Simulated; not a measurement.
# How the conductance of NbN/AlN/TiC changes with thickness, part 4 of 6

Aim: the conductance of NbN/AlN/TiC junctions as the barrier thickens. The lower electrode is NbN rock salt(111), the upper one TiC rock salt(111); the barrier is AlN wurtzite(0001) (whole bilayers). In the first transport cell, after relaxation, the nearest pair of electrode and barrier is Nb–N at 2.52 Å, at a slant, at the lower face and C–N at 2.36 Å, along the normal, at the upper one. All share a net of side 3.125 Å, which strains the lower electrode by +0.0 %, the upper one by +2.1 % and the barrier by -0.2 %, against typed lattice constants near PBE's. The first steps treat the bulk electrodes alone.

PBE DFT, plane waves, PAW files (the session's first sound run).

So far, transmission at the Fermi level (a spin, zone mean): step 5 (transmission over a wide range of energy) 0.00125. Also channels of the lower lead: step 5 1.76.

## (6) Conductance, atomic planes in the barrier 4, gap between the electrodes 6.67 Å

Level of this step: PBE DFT, plane waves, PAW files; ballistic transmission by layer matching between semi-infinite leads.

System of this step: NbN/AlN/TiC. The cell holds 34 atoms: 8 Nb, 9 N, 2 Al, 8 C and 7 Ti. Its edges and angles: a = 3.125 Å, b = 3.125 Å, c = 55.568 Å, α = 90.0°, β = 90.0°, γ = 120.0°. Regions: left electrode, 15 atoms (8 Nb and 7 N); barrier, 4 atoms (2 N and 2 Al); right electrode, 15 atoms (8 C and 7 Ti). Vacuum lies along c.

The conductance needs T(E) within ten thermal energies of the Fermi level, on steps under 1.5 kT, and a finer mesh (30×30), since the current can rest on few wavevectors.

The input, input.yaml:

```yaml
crystal:
  lattice:
    - [3.125, 0.0, 0.0]
    - [-1.5625, 2.7063293868, 0.0]
    - [0.0, 0.0, 55.568424005]
  atoms:
    - { symbol: Nb, position: [0.33333333, 0.66666667, 0.1259708211] }
    - { symbol: "N", position: [0.66666667, 0.33333333, 0.1489427518] }
    - { symbol: Nb, position: [0.0, 0.0, 0.1719146825] }
    - { symbol: "N", position: [0.33333333, 0.66666667, 0.1948866132] }
    - { symbol: Nb, position: [0.66666667, 0.33333333, 0.2178585438] }
    - { symbol: "N", position: [0.0, 0.0, 0.2408304745] }
    - { symbol: Nb, position: [0.33333333, 0.66666667, 0.2638024052] }
    - { symbol: "N", position: [0.66666667, 0.33333333, 0.2867743359] }
    - { symbol: Nb, position: [0.0, 0.0, 0.3097462666] }
    - { symbol: "N", position: [0.33333333, 0.66666667, 0.3327181973] }
    - { symbol: Nb, position: [0.66666667, 0.33333333, 0.3556901279] }
    - { symbol: "N", position: [0.0, 0.0, 0.3786620586] }
    - { symbol: Nb, position: [0.33333333, 0.66666667, 0.4016339893] }
    - { symbol: "N", position: [0.66666667, 0.33333333, 0.42460592] }
    - { symbol: Nb, position: [0.0, 0.0, 0.4471312863] }
    - { symbol: "N", position: [0.33333333, 0.66666667, 0.4787262689] }
    - { symbol: Al, position: [0.66666667, 0.33333333, 0.4910616038] }
    - { symbol: "N", position: [0.66666667, 0.33333333, 0.5246905507] }
    - { symbol: Al, position: [0.33333333, 0.66666667, 0.5389967367] }
    - { symbol: C, position: [0.66666667, 0.33333333, 0.5671277984] }
    - { symbol: Ti, position: [0.0, 0.0, 0.5847858814] }
    - { symbol: C, position: [0.33333333, 0.66666667, 0.6070353658] }
    - { symbol: Ti, position: [0.66666667, 0.33333333, 0.6292848502] }
    - { symbol: C, position: [0.0, 0.0, 0.6515343346] }
    - { symbol: Ti, position: [0.33333333, 0.66666667, 0.6737838191] }
    - { symbol: C, position: [0.66666667, 0.33333333, 0.6960333035] }
    - { symbol: Ti, position: [0.0, 0.0, 0.7182827879] }
    - { symbol: C, position: [0.33333333, 0.66666667, 0.7405322723] }
    - { symbol: Ti, position: [0.66666667, 0.33333333, 0.7627817568] }
    - { symbol: C, position: [0.0, 0.0, 0.7850312412] }
    - { symbol: Ti, position: [0.33333333, 0.66666667, 0.8072807256] }
    - { symbol: C, position: [0.66666667, 0.33333333, 0.82953021] }
    - { symbol: Ti, position: [0.0, 0.0, 0.8517796945] }
    - { symbol: C, position: [0.33333333, 0.66666667, 0.8740291789] }
kpoints:
  mp_grid: { grid: [12, 12, 1] }
scf:
  occupations: { method: fermi_dirac, width: 0.1 }
  max_iter: 150
hamiltonian:
  xc: pbe
output:
  transmission:
    kmesh: [30, 30]
    e_range: [-0.26, 0.27]
    de: 0.0375
    leads: [[6, 8], [26, 28]]
```

Run with:

```console
$ dft run input.yaml --threads 4 --pin off --max-ram 12288MiB --backend cpu --events-out ev --progress --plain --runs-dir out
```

Numbers of over 12 decimals in the logs are rounded to 6 here.

Log:

```text
[...]
Crystal: 34 atoms, lattice volume = 469.958 Å³
Basis set: ecut = 420 eV, 9125 PW (Γ)
Bands: 170, of which v1, the nominal top of the filled ones, is band 136 counted from 1 (135 counted from 0)
Symmetry: 6 space group operations
[...]
k-points: 19 of 144 (time reversal used)
[...]
SCF iter   1: F=—  HF=-60478.319046 eV  |F-HF|=—  |Δ(HF+E_count)|=         —  Δρ=3.13e-2  dr2=1.02e3  ethr=1.77e-3  ⟨swp⟩=6.8  Hψ=14451  notcnv=0
[...]
SCF iter  13: F=-60475.927351 eV  HF=-60475.927351 eV  |F-HF|=2.09e-8  |Δ(HF+E_count)|=   3.49e-9  Δρ=9.47e-7  dr2=2.39e-8  ethr=3.69e-11  ⟨swp⟩=11.1  Hψ=7877  notcnv=0
SCF 1 converged in 13 iterations: F = -60475.927351 eV  dr2 = 2.39e-8
[...]
transmission: 368 of 3640 steps passed
transmission: 728 of 3640 steps passed
[...]
transmission: 3640 of 3640 steps passed
SCF converged after 13 iterations
Free energy (F): -60475.927351 eV
[...]
Internal energy: -60475.418150 eV  (E = F + TS)
E sigma→0 (E₀):  -60475.672750 eV
Entropy (-TS):   -0.509202 eV (-14.977 meV/atom)
Fermi energy:    11.353016 eV
[...]
--- Band table (eV; the first three rows and the last of 19) ---
  k-point 0: bands = [... 132 lower, 10.8065, 11.0077, 11.0077, 11.1298, 11.3109, 11.3109, 11.5046, 11.5046, ... 30 higher]
  k-point 1: bands = [... 132 lower, 10.8989, 10.9142, 10.9645, 11.1397, 11.2188, 11.3952, 11.4298, 11.4332, ... 30 higher]
  k-point 2: bands = [... 132 lower, 10.8661, 10.8682, 10.9236, 11.1414, 11.1890, 11.3457, 11.3693, 11.3825, ... 30 higher]
  k-point 18: bands = [... 132 lower, 10.9694, 11.0937, 11.1485, 11.2837, 11.3538, 11.5762, 11.7654, 11.9483, ... 30 higher]
--- Transmission ---
  basis      : 73 plane waves across, 40 finite elements along
  points     : 91, standing for a mesh of 30 x 30
  filling    : by the input's occupations and mesh, since the crystals that have channels conduct as metals do. If one of these is a semiconductor, that mesh has misplaced its level
[...]
crystal 0  : N1Nb1, at the sites [6, 8], period 2.5530 Å, over 17.87 Å; its Hamiltonian steps by up to 17.8 meV
[...]
filled         : 15.7 meV under the level at which it is neutral
    channels       : 1.808889e0 a spin
    conductance    : 1.6629e15 S/m² at 300 K; may be off by some 0.0 % by where its bands' edges are placed, 3.0 % from the k-mesh, 0.2 % from the distance to neutral
    slowest decay  : 0.0062 /Å at (0.2667, 0.1667)
[...]
filled         : 11.8 meV over the level at which it is neutral
    channels       : 4.233333e-1 a spin
[...]
slowest decay  : 0.0147 /Å at (0.1333, 0.0000)
  junction   : crystal 0 to crystal 1, 17.34 to 39.83 Å
    transmission   : 7.778228e-2 a spin
    conductance    : 6.4824e13 S/m² at 300 K (6.9111e13 on every other point, 6.5605e13 on every other energy)
    error estimate : 1.2 % from the energy spacing and 0.1 % from band edges of the leads and from resonances (wavevectors taken as independent; lower de), 24.8 % from the k-mesh, 25.6 % from the steps of its leads' Hamiltonians or their offsets (lay more layers), 3.2 % from the distance to neutral
    resistance     : 1.3787e-2 Ω µm² beyond half of each lead's own
```

Run time: 5.5 min. Hardware: 4 threads of Arm Neoverse N1, shared host; peak memory 2.5 GiB; 20 min of CPU time.

This step gave:

```yaml
free_energy: -60475.9274 eV
fermi_energy: 11.35 eV
transmission_at_the_fermi_level_a_spin_zone_mean: 0.07778
channels_of_the_lower_lead: 1.809
channels_of_the_upper_lead: 0.4233
ballistic_conductance_of_the_lower_lead: 1.66e15 S/m²
potential_step_in_the_upper_lead: 33.2 meV
ballistic_conductance_of_the_upper_lead: 3.74e14 S/m²
junction_conductance: 6.48e13 S/m²
error_estimates_by_source_in_the_log_s_order: 1.2, 0.1, 24.8, 25.6, 3.2 %
resistance_area_product_beyond_the_leads: 0.01379 Ω um²
```

One spin. Transmission, zone mean against energy, zero at the Fermi level:

```csv
energy (eV),"transmission, zone mean"
-0.260,0.0294
-0.223,0.0405
-0.185,0.0372
-0.147,0.0474
-0.110,0.0489
-0.072,0.0505
-0.035,0.0690
0.003,0.0778
0.040,0.0743
0.077,0.0783
0.115,0.0909
0.152,0.0935
0.190,0.112
0.228,0.107
0.265,0.112
```

One spin. Open channels, zone mean against energy, zero at the Fermi level:

```csv
energy (eV),lower lead,upper lead
-0.260,1.8,0.373
-0.223,1.81,0.337
-0.185,1.83,0.297
-0.147,1.84,0.297
-0.110,1.88,0.343
-0.072,1.82,0.35
-0.035,1.81,0.397
0.003,1.81,0.423
0.040,1.84,0.417
0.077,1.82,0.4
0.115,1.83,0.447
0.152,1.85,0.493
0.190,1.85,0.513
0.228,1.89,0.513
0.265,1.88,0.527
```

Transmission over k1 and k2. At 0.0025 eV from the Fermi level.

Ten even steps from '_' (0.000) to '@' (0.681), each cell a mean:
```
____________________________________________________________
__________==______________++________________________________
______..__::++____________**..______________________________
______**::--@@**..________++@@----%%________________________
________::##@@##++________..####@@++________________________
____________==++====..______++==**==________________________
________________--++**______++::**__________________________
__________________--____________--__________________________
______......__________________________________......________
______++--##**::::==____________________==::++##%%++________
__________--@@++====..__________________==--==**@@__________
__________::@@%%++--##____________________##--==%%%%::::____
__________==::::::______________________________::::::==____
____________________________________________________________
____________________________%%::--______==##..______________
__________________________::++--**______--====--::__________
__________________________++%%****__________++**%%++________
__________________________##****@@++________::##@@**==--____
__________________________--____--**__________..##____--____
__________________________________##______________**________
____________________________________________________________
____________________________________________________________
```
Columns: k1 (b1) from -0.5 to 0.467; rows upwards: k2 (b2) from -0.5 to 0.467.

G = 6.5e13 S/m² (1/G = 0.0154 Ω µm²). The largest error estimate is 26 %, from the leads' potential steps. In the worse lead the potential repeats within 33 meV, which the program flags as too much for a lead, so G carries that doubt. By hand, Landauer's formula with T at one energy: G = (e²/h) ΣT / A = 3.874e-5 S × 0.156 / 8.457 Å² = 7.1e13 S/m², with T summed over both spins. The printed value averages T over the Fermi window and is 0.91 times this.

## (7) Conductance, 38 atoms

System of this step: NbN/AlN/TiC. The cell holds 38 atoms: 8 Nb, 11 N, 4 Al, 8 C and 7 Ti. Its edges and angles: a = 3.125 Å, b = 3.125 Å, c = 60.635 Å, α = 90.0°, β = 90.0°, γ = 120.0°. Regions: left electrode, 15 atoms (8 Nb and 7 N); barrier, 8 atoms (4 N and 4 Al); right electrode, 15 atoms (8 C and 7 Ti). Vacuum lies along c.

Barrier layers are added or taken out in the middle, and the relaxed faces stay.

The input, input.yaml:

```yaml
crystal:
  lattice:
    - [3.125, 0.0, 0.0]
    - [-1.5625, 2.7063293868, 0.0]
    - [0.0, 0.0, 60.6354337289]
  atoms:
    - { symbol: Nb, position: [0.33333333, 0.66666667, 0.1154440493] }
    - { symbol: "N", position: [0.66666667, 0.33333333, 0.1364963269] }
    - { symbol: Nb, position: [0.0, 0.0, 0.1575486045] }
    - { symbol: "N", position: [0.33333333, 0.66666667, 0.1786008821] }
    - { symbol: Nb, position: [0.66666667, 0.33333333, 0.1996531598] }
    - { symbol: "N", position: [0.0, 0.0, 0.2207054374] }
    - { symbol: Nb, position: [0.33333333, 0.66666667, 0.241757715] }
    - { symbol: "N", position: [0.66666667, 0.33333333, 0.2628099926] }
    - { symbol: Nb, position: [0.0, 0.0, 0.2838622702] }
    - { symbol: "N", position: [0.33333333, 0.66666667, 0.3049145479] }
    - { symbol: Nb, position: [0.66666667, 0.33333333, 0.3259668255] }
    - { symbol: "N", position: [0.0, 0.0, 0.3470191031] }
    - { symbol: Nb, position: [0.33333333, 0.66666667, 0.3680713807] }
    - { symbol: "N", position: [0.66666667, 0.33333333, 0.3891236583] }
    - { symbol: Nb, position: [0.0, 0.0, 0.4097666888] }
    - { symbol: "N", position: [0.33333333, 0.66666667, 0.4387214316] }
    - { symbol: Al, position: [0.66666667, 0.33333333, 0.4500259623] }
    - { symbol: "N", position: [0.66666667, 0.33333333, 0.4808447008] }
    - { symbol: Al, position: [0.33333333, 0.66666667, 0.4917537166] }
    - { symbol: "N", position: [0.33333333, 0.66666667, 0.5226115208] }
    - { symbol: Al, position: [0.66666667, 0.33333333, 0.5335573765] }
    - { symbol: "N", position: [0.66666667, 0.33333333, 0.5644098609] }
    - { symbol: Al, position: [0.33333333, 0.66666667, 0.5775205481] }
    - { symbol: C, position: [0.66666667, 0.33333333, 0.6033008332] }
    - { symbol: Ti, position: [0.0, 0.0, 0.6194833156] }
    - { symbol: C, position: [0.33333333, 0.66666667, 0.6398735183] }
    - { symbol: Ti, position: [0.66666667, 0.33333333, 0.660263721] }
    - { symbol: C, position: [0.0, 0.0, 0.6806539237] }
    - { symbol: Ti, position: [0.33333333, 0.66666667, 0.7010441264] }
    - { symbol: C, position: [0.66666667, 0.33333333, 0.7214343291] }
    - { symbol: Ti, position: [0.0, 0.0, 0.7418245318] }
    - { symbol: C, position: [0.33333333, 0.66666667, 0.7622147345] }
    - { symbol: Ti, position: [0.66666667, 0.33333333, 0.7826049372] }
    - { symbol: C, position: [0.0, 0.0, 0.8029951399] }
    - { symbol: Ti, position: [0.33333333, 0.66666667, 0.8233853426] }
    - { symbol: C, position: [0.66666667, 0.33333333, 0.8437755453] }
    - { symbol: Ti, position: [0.0, 0.0, 0.864165748] }
    - { symbol: C, position: [0.33333333, 0.66666667, 0.8845559507] }
kpoints:
  mp_grid: { grid: [12, 12, 1] }
scf:
  occupations: { method: fermi_dirac, width: 0.1 }
  max_iter: 150
hamiltonian:
  xc: pbe
output:
  transmission:
    kmesh: [30, 30]
    e_range: [-0.26, 0.27]
    de: 0.0375
    leads: [[6, 8], [30, 32]]
```

Log:

```text
[...]
Crystal: 38 atoms, lattice volume = 512.811 Å³
Basis set: ecut = 420 eV, 9947 PW (Γ)
Bands: 182, of which v1, the nominal top of the filled ones, is band 144 counted from 1 (143 counted from 0)
Symmetry: 6 space group operations
[...]
k-points: 19 of 144 (time reversal used)
[...]
SCF iter   1: F=—  HF=-62326.984413 eV  |F-HF|=—  |Δ(HF+E_count)|=         —  Δρ=3.15e-2  dr2=1.34e3  ethr=1.77e-3  ⟨swp⟩=6.9  Hψ=15827  notcnv=0
[...]
SCF iter  14: F=-62324.239268 eV  HF=-62324.239268 eV  |F-HF|=6.98e-8  |Δ(HF+E_count)|=   1.21e-8  Δρ=1.91e-6  dr2=7.49e-8  ethr=3.48e-11  ⟨swp⟩=14.9  Hψ=9022  notcnv=0
SCF 1 converged in 14 iterations: F = -62324.239268 eV  dr2 = 7.49e-8
[...]
transmission: 431 of 4277 steps passed
transmission: 862 of 4277 steps passed
[...]
transmission: 4277 of 4277 steps passed
SCF converged after 14 iterations
Free energy (F): -62324.239268 eV
[...]
Internal energy: -62323.715123 eV  (E = F + TS)
E sigma→0 (E₀):  -62323.977196 eV
Entropy (-TS):   -0.524145 eV (-13.793 meV/atom)
Fermi energy:    11.177584 eV
[...]
--- Band table (eV; the first three rows and the last of 19) ---
  k-point 0: bands = [... 140 lower, 10.6283, 10.8246, 10.8246, 10.9449, 11.1310, 11.1310, 11.3254, 11.3254, ... 34 higher]
  k-point 1: bands = [... 140 lower, 10.7136, 10.7321, 10.7860, 10.9556, 11.0356, 11.2137, 11.2504, 11.2528, ... 34 higher]
  k-point 2: bands = [... 140 lower, 10.6867, 10.6900, 10.7418, 10.9468, 11.0049, 11.1759, 11.1881, 11.1902, ... 34 higher]
  k-point 18: bands = [... 140 lower, 10.7814, 10.9166, 10.9733, 11.0917, 11.2473, 11.3487, 11.5870, 11.7653, ... 34 higher]
--- Transmission ---
  basis      : 73 plane waves across, 47 finite elements along
  points     : 91, standing for a mesh of 30 x 30
[...]
filled         : 15.1 meV under the level at which it is neutral
    channels       : 1.808889e0 a spin
[...]
slowest decay  : 0.0062 /Å at (0.2667, 0.1667)
[...]
filled         : 14.1 meV over the level at which it is neutral
    channels       : 4.233333e-1 a spin
[...]
slowest decay  : 0.0163 /Å at (0.1333, 0.0000)
  junction   : crystal 0 to crystal 1, 17.09 to 44.89 Å
    transmission   : 1.416112e-3 a spin
[...]
resistance     : 8.1947e-1 Ω µm² beyond half of each lead's own
```

Wall time 6.9 min (4 threads); peak memory 2.9 GiB; 25 min of CPU time.

This step gave:

```
free energy                                         : -62324.2393 eV
Fermi energy                                        : 11.18 eV
transmission at the Fermi level (a spin, zone mean) : 0.001416
potential step in the upper lead                    : 31.6 meV
junction conductance                                : 1.22e12 S/m²
error estimates by source, in the log's order       : 3, 0.1, 48.4, 71.2, 6.2 %
resistance-area product beyond the leads            : 0.8195 Ω um²
```

One spin. Table of transmission, zone mean by energy, zero at the Fermi level:

```csv
energy (eV),"transmission, zone mean"
-0.260,7.3e-4
-0.223,6.1e-4
-0.185,7.7e-4
-0.147,5.3e-4
-0.110,5.7e-4
-0.072,6.8e-4
-0.035,0.00128
0.003,0.00142
0.040,0.00132
0.077,0.00154
0.115,0.00624
0.152,0.00182
0.190,0.00226
0.228,0.00214
0.265,0.00229
```

One spin. The open channels, zone mean by energy, zero at the Fermi level:

```csv
energy (eV),lower lead,upper lead
-0.260,1.8,0.367
-0.223,1.81,0.33
-0.185,1.83,0.303
-0.147,1.84,0.31
-0.110,1.88,0.343
-0.072,1.82,0.35
-0.035,1.81,0.397
0.003,1.81,0.423
0.040,1.84,0.417
0.077,1.82,0.4
0.115,1.83,0.447
0.152,1.85,0.493
0.190,1.85,0.513
0.228,1.89,0.513
0.265,1.88,0.527
```

Transmission over k1 and k2. At 0.0025 eV from the Fermi level.

Ten even steps from '_' (0.00 × 1e-2) to '@' (1.79 × 1e-2), each cell a mean:
```
____....____________________..______________________________
____......**______________##......__________________________
______::..----____________++........________________________
______%%::::--..__________..--..::@@________________________
________..::::..____________....--::________________________
________________......______::....__________________________
__________________++%%______##..++__________________________
__________________==____________==__________________________
______::__________________________________________::________
____..##::--..____++________..__________++____::==##....____
____......::::....==..______..__..______==......::........__
______....====::__..@@________....________@@..__::--..==..__
__________**..______________________________________..**____
____________________________________________________________
____________________________%%..==______++%%________________
____________________________....++______++....______________
__________________________..::....____________..::..________
__________________________##--..--..__________::----::++____
__________________________==....::--____________==....++____
____________________________......@@______________@@......__
________________________________..____________________....__
____________________________________________________________
```
Columns: k1 (b1) from -0.5 to 0.467; rows upwards: k2 (b2) from -0.5 to 0.467.

G = 1.2e12 S/m² (1/G = 0.821 Ω µm²), 0.019 times the step before of this kind. The largest error estimate is 71 %, from the leads' potential steps. In the worse lead the potential repeats within 32 meV, which the program flags as too much for a lead, so G carries that doubt.

[end of part 4 of 6]

[Logs are printed without paths, hosts, clocks, repeated set-up lines and the standing remarks that a program may print on its own settings, such as how far it seeks lower states.]

[Hosts, paths, dates, database ids (printed as entryN), source tags and the programs' standing remarks are cut or masked in the printed files.]
